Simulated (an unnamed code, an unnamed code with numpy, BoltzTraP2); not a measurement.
# Strain and the band edges of K3SeF (invented, antiperovskite type), part 2 of 2

Wanted: volume and shear deformation potentials of K3SeF (invented, antiperovskite type), with elastic constants from the same runs. The cell was relaxed beforehand at this level; its volume lies 22.4 % under that of the starting entry.

unnamed code; DFT PBE, scalar-relativistic, plane waves, PAW.

So far. Step 6 (Strained cell: along z, +0.5 %): At this level the gap is 1.90 eV on the k-mesh of the self-consistent run, which can miss the band edges. Step 7 (Strained cell: along z, -0.5 %): The run ends at a pressure of 0.05 GPa.

## (8) Strained cell: shear along [111], +0.5 %

A shear along [111] gives the trigonal potential and C44.

The cell differs from the one that the last finished run ended in (c 6.144 → 6.175 Å, α 90.0 → 89.4°, β 90.0 → 89.4°, γ 90.0 → 89.4°).

The input, input.yaml:

```yaml
crystal:
  lattice:
    - [6.1749078393, 0.0308745392, 0.0308745392]
    - [0.0308745392, 6.1749078393, 0.0308745392]
    - [0.0308745392, 0.0308745392, 6.1749078393]
  atoms:
    - { symbol: F, position: [0.0, 0.0, 0.0] }
    - { symbol: Se, position: [0.5, 0.5, 0.5] }
    - { symbol: K, position: [0.5, 0.5, 0.0] }
    - { symbol: K, position: [0.5, 0.0, 0.5] }
    - { symbol: K, position: [0.0, 0.5, 0.5] }
kpoints:
  mp_grid: { grid: [4, 4, 4] }
hamiltonian:
  xc: pbe
scf:
  occupations: { method: gaussian, width: 0.01 }
  n_extra_bands: 9
output:
  forces: true
  stress: true
  eigenvalues: true
  eigenstates: { kpoints: [[0.0, 0.0, 0.0], [0.0, 0.0, 0.0]] }
  write_potential: true
  volumetric_format: npy
```

Launch:

```console
dft run input.yaml --threads 4 --pin off --max-ram 9216MiB --backend cpu --events-out ev --progress --plain --runs-dir out
```

Numbers of over 12 decimals in the logs are rounded to 6 here.

Log:

```text
[...]
Crystal: 5 atoms, lattice volume = 235.428 Å³
Basis set: ecut = 420 eV, 4633 PW (Γ), exchange–correlation on 90×90×90 points (8 copies of the dense FFT grid, shifted against one another)
Bands: 34, of which v1, the nominal top of the filled ones, is band 25 counted from 1 (24 counted from 0)
Symmetry: 12 space group operations
[...]
k-points: 13 of 64
[...]
k-point 0: bands = [... 21 lower, 0.1021, 0.5186, 0.5287, 0.5287, 2.4275, 4.9803, 4.9803, 5.4530, ... 5 higher]
  k-point 1: bands = [... 21 lower, 0.1080, 0.1650, 0.4856, 0.4914, 2.8429, 4.7389, 5.2787, 5.5179, ... 5 higher]
  k-point 2: bands = [... 21 lower, 0.1158, 0.1162, 0.4484, 0.4532, 3.6228, 3.9164, 5.5705, 5.6101, ... 5 higher]
  k-point 12: bands = [... 21 lower, -0.2368, 0.0902, 0.0906, 0.0906, 5.0640, 5.1357, 5.1357, 5.2084, ... 5 higher]
[key lines of the parts left out:]
SCF converged after 7 iterations
Free energy (F): -10894.503726 eV
Fermi energy:    1.478163 eV
P = ⅓ Tr σ = -0.0054 GPa (-0.054 kbar)
```

Run time: 0.85 s. Hardware: 4 threads of AMD EPYC 9R45, shared host; peak memory 0.61 GiB.

From the run's Fermi level; bands 1 to 25 are filled. Levels at the listed points:

```csv
k1,k2,k3,band 23 (eV),band 24 (eV),band 25 (eV),band 26 (eV),band 27 (eV),band 28 (eV)
0,0,0,-0.9596,-0.9494,-0.9494,0.9494,3.502,3.502
0,0,0,-0.9596,-0.9494,-0.9494,0.9494,3.502,3.502
```

The run ends at a pressure of -0.01 GPa.

## (9) Strained cell: shear along [111], -0.5 %

The same strain reversed: the difference of the two runs gives the linear term.

The cell differs from the one that the last finished run ended in (α 89.4 → 90.6°, β 89.4 → 90.6°, γ 89.4 → 90.6°).

Changes to input.yaml since step 8:

```diff
@@ -2,5 +2,5 @@
   lattice:
-    - [6.1749078393, 0.0308745392, 0.0308745392]
-    - [0.0308745392, 6.1749078393, 0.0308745392]
-    - [0.0308745392, 0.0308745392, 6.1749078393]
+    - [6.1749078393, -0.0308745392, -0.0308745392]
+    - [-0.0308745392, 6.1749078393, -0.0308745392]
+    - [-0.0308745392, -0.0308745392, 6.1749078393]
   atoms:
```

Log:

```text
[...]
Crystal: 5 atoms, lattice volume = 235.428 Å³
Basis set: ecut = 420 eV, 4625 PW (Γ), exchange–correlation on 90×90×90 points (8 copies of the dense FFT grid, shifted against one another)
Bands: 34, of which v1, the nominal top of the filled ones, is band 25 counted from 1 (24 counted from 0)
Symmetry: 12 space group operations
[...]
k-points: 13 of 64
[...]
k-point 0: bands = [... 21 lower, 0.1010, 0.5218, 0.5218, 0.5325, 2.4275, 4.9803, 4.9803, 5.4661, ... 5 higher]
  k-point 1: bands = [... 21 lower, 0.1080, 0.1651, 0.4854, 0.4916, 2.8430, 4.7389, 5.2787, 5.5229, ... 5 higher]
  k-point 2: bands = [... 21 lower, 0.1159, 0.1161, 0.4483, 0.4534, 3.6229, 3.9164, 5.5718, 5.6076, ... 5 higher]
  k-point 12: bands = [... 21 lower, -0.2278, 0.0902, 0.0902, 0.0910, 5.0874, 5.0874, 5.1606, 5.2085, ... 5 higher]
[key lines of the parts left out:]
SCF converged after 7 iterations
Free energy (F): -10894.503715 eV
Fermi energy:    1.480042 eV
P = ⅓ Tr σ = -0.0054 GPa (-0.054 kbar)
```

Run time: 0.84 s. Hardware: 4 threads; peak memory 0.63 GiB.

From the run's Fermi level; bands 1 to 25 are filled. Levels at the listed points:

```csv
k1,k2,k3,band 23 (eV),band 24 (eV),band 25 (eV),band 26 (eV),band 27 (eV),band 28 (eV)
0,0,0,-0.9583,-0.9583,-0.9475,0.9475,3.5,3.5
0,0,0,-0.9583,-0.9583,-0.9475,0.9475,3.5,3.5
```

The run ends at a pressure of -0.01 GPa.

## (10) Deformation potentials

Levels of different cells share no zero. Differences between bands need none; single edges are taken against the potential at the nuclei and a deep semicore band.

This step: DFT PBE, scalar-relativistic, plane waves, PAW (unnamed code with numpy post-processing).

This step gave:

```
bulk modulus                            : 10.6 GPa
conduction volume potential             : 0.05 eV, from the deepest semicore band
valence volume potential                : 0.135 eV, from the deepest semicore band
C11                                     : 29.4 GPa
C12                                     : 1.1 GPa
C44                                     : 2.3 GPa
shear deformation potential b           : -0.952 eV (Bir-Pikus, valence band at Γ)
shear deformation potential d           : -0.403 eV (Bir-Pikus, valence band at Γ)
effective acoustic potentials           : 0.05, 1.68 eV, electrons and holes, as the scattering model takes them: the volume part, with a shear part where a uniaxial potential or b and d were obtained; below cubic symmetry the r.m.s. over the strain directions that were run, each counted once
volume deformation potential of the gap : -0.085 eV, dE_gap/dlnV
pressure coefficient of the gap         : 8 meV/GPa
```

Central differences at +-0.005; hydro per unit volume strain; trig: xy = yz = xz; mean over a degenerate set; potential at the nuclei: smooth potential under a Gaussian of 0.2 Å, mean over atoms; neither reference gives absolute potentials. Deformation, by row:

```csv
strain,band,point,kx (Å⁻¹),ky (Å⁻¹),kz (Å⁻¹),"dE/d(strain), from the electrostatic potential at the nuclei (eV)",the same from the deepest semicore band (eV),lowest branch less the mean (eV),highest branch less the mean (eV)
hydro,conduction,Γ,0,0,0,0.46,0.05,-,-
hydro,valence,Γ,0,0,0,0.544,0.135,0,0
zz,conduction,Γ,0,0,0,0.46,0.051,-,-
zz,valence,Γ,0,0,0,0.545,0.136,-1.903,0.952
trig,conduction,Γ,0,0,0,0.001,-0.004,-,-
trig,valence,Γ,0,0,0,0,-0.005,-1.395,0.698
```

One per cent more volume, by uniform scaling, moves the gap of 1.90 eV by -1 meV.

## (11) Results

| Quantity | Value |
| --- | --- |
| bulk modulus | 10.6 GPa |
| conduction volume potential | 0.05 eV, from the deepest semicore band |
| valence volume potential | 0.135 eV, from the deepest semicore band |
| C11 | 29.4 GPa |
| C12 | 1.1 GPa |
| C44 | 2.3 GPa |
| shear deformation potential b | -0.952 eV (Bir-Pikus, valence band at Γ) |
| shear deformation potential d | -0.403 eV (Bir-Pikus, valence band at Γ) |
| effective acoustic potentials | 0.05, 1.68 eV, electrons and holes, as the scattering model takes them: the volume part, with a shear part where a uniaxial potential or b and d were obtained; below cubic symmetry the r.m.s. over the strain directions that were run, each counted once |
| volume deformation potential of the gap | -0.085 eV, dE_gap/dlnV |
| pressure coefficient of the gap | 8 meV/GPa |

In words: The gap changes by -0.09 eV per unit of uniform volume strain, and by 8 meV per GPa of hydrostatic pressure. The gap hardly moves with uniform scaling of the cell. Differences between bands need no reference. Shifts of a single edge depend on the reference, and neither one used here is absolute. Spin–orbit coupling is left out, which can shift and split bands of the heavier elements. The structure was built on a prototype and is not known to exist; its stability against other structures was not tested. A zone-centre mode is imaginary: this structure is unstable and would distort. Heavy hole masses rest on level differences of a few meV, which the changing plane-wave count disturbs at this cutoff; they can be off by a quarter.

[Launcher and loader lines and one remark on files are left out of these logs.]

[Logs are printed without paths, hosts, clocks, repeated set-up lines and the standing remarks that a program may print on its own settings, such as how far it seeks lower states.]

[Hosts, paths, dates, database ids (printed as entryN), source tags and the programs' standing remarks are cut or masked in the printed files.]
